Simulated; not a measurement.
# RbCl (model cell, started as wurtzite): heat capacity C_V against temperature, fitted and tested on a withheld row

System: RbCl (model cell, started as wurtzite), 2 Rb and 2 Cl in the cell, space group P6_3/mmc. Cell as run: a = 5.549, b = 5.549, c = 6.487 Å, angles 90.0, 90.0, 120.0°, 4 atoms. From the study “RbCl (model cell, started as wurtzite): phonons and vibrational spectra”.

Method: DFT PBEsol, scalar-relativistic, plane waves, PAW; PAW set soft_1. Settings shared by all rows: cutoff 420 eV, 6×6×4 k-mesh, 2×2×2 q-mesh, fixed occupations, PAW set soft 1. The program's warnings: image ties in doubt and phonon interpolation lacks quadrupole term. Without the field, the optical modes at Γ span 42 to 128 cm⁻¹. With the macroscopic field of the longitudinal modes the top of the zone-centre spectrum lies at 171 cm⁻¹, against 128 cm⁻¹ without it. The starting cell was built on a prototype and not taken from a measurement, so the phase need not exist. These are harmonic frequencies at zero temperature: anharmonic shifts, linewidths and thermal expansion are left out.

Harmonic thermodynamic functions per atom, from the density of states. Interpolated from a 2×2×2 q mesh.

The table, with one value held back:

| temperature (K) | heat capacity C_V (J/mol-atom/K) |
| --- | --- |
| 0 | 0.00 |
| 50 | 14.76 |
| 100 | 21.38 |
| 200 | 23.96 |
| 300 | ? |
| 400 | 24.69 |
| 500 | 24.78 |
| 600 | 24.83 |
| 700 | 24.86 |
| 800 | 24.88 |
| 900 | 24.89 |
| 1000 | 24.90 |

**Question.** Choose a law, fit it, and give the withheld heat capacity C_V (temperature = 300 K).

**Law.** At high temperature the harmonic heat capacity approaches 3R as C_V = 3R (1 − Θ²/20T² + b/T⁴), a parabola in 1/T², with Θ the second-moment Debye temperature. Only rows above 0.85 × 3R are used. In symbols, C_V = c0 + c1 w + c2 w², w = 10⁴/T², with heat capacity C_V in J/mol-atom/K.

**Fit.** Least squares on 9 rows gives c0 = 24.9414, c1 = -4.0472 and c2 = 0.48581.

| temperature (K) | w | computed | fit | computed − fit |
| --- | --- | --- | --- | --- |
| 100 | 1 | 21.38 | 21.380 | 0.000 |
| 200 | 0.25 | 23.96 | 23.960 | 0.000 |
| 400 | 0.0625 | 24.69 | 24.690 | 0.000 |
| 500 | 0.04 | 24.78 | 24.780 | 0.000 |
| 600 | 0.027778 | 24.83 | 24.829 | 0.001 |
| 700 | 0.020408 | 24.86 | 24.859 | 0.001 |
| 800 | 0.015625 | 24.88 | 24.878 | 0.002 |
| 900 | 0.012346 | 24.89 | 24.892 | -0.002 |
| 1000 | 0.01 | 24.90 | 24.901 | -0.001 |

The intercept, 24.94, stands against 3R = 24.94 J/(mol K). From the linear term, Θ = √(−20 × 10⁴ c1 / c0) = 180 K.

**Prediction.** At temperature = 300 K, w = 0.11111, so the law predicts 24.498 J/mol-atom/K. The computed value is 24.49 J/mol-atom/K, 0.008 below the prediction (under 0.1 % of it). The row lies between fitted rows, so this is an interpolation.

Cost of the run (DFPT phonons, PBEsol, RbCl, 4 atoms, k-mesh 6×6×4, cutoff 420 eV, q-mesh 2×2×2): 46 s of wall time on 4 threads of AMD EPYC 9R14 (Zen 4), shared host.

[Hosts, paths, dates, database ids (printed as entryN), source tags and the programs' standing remarks are cut or masked in the printed files.]
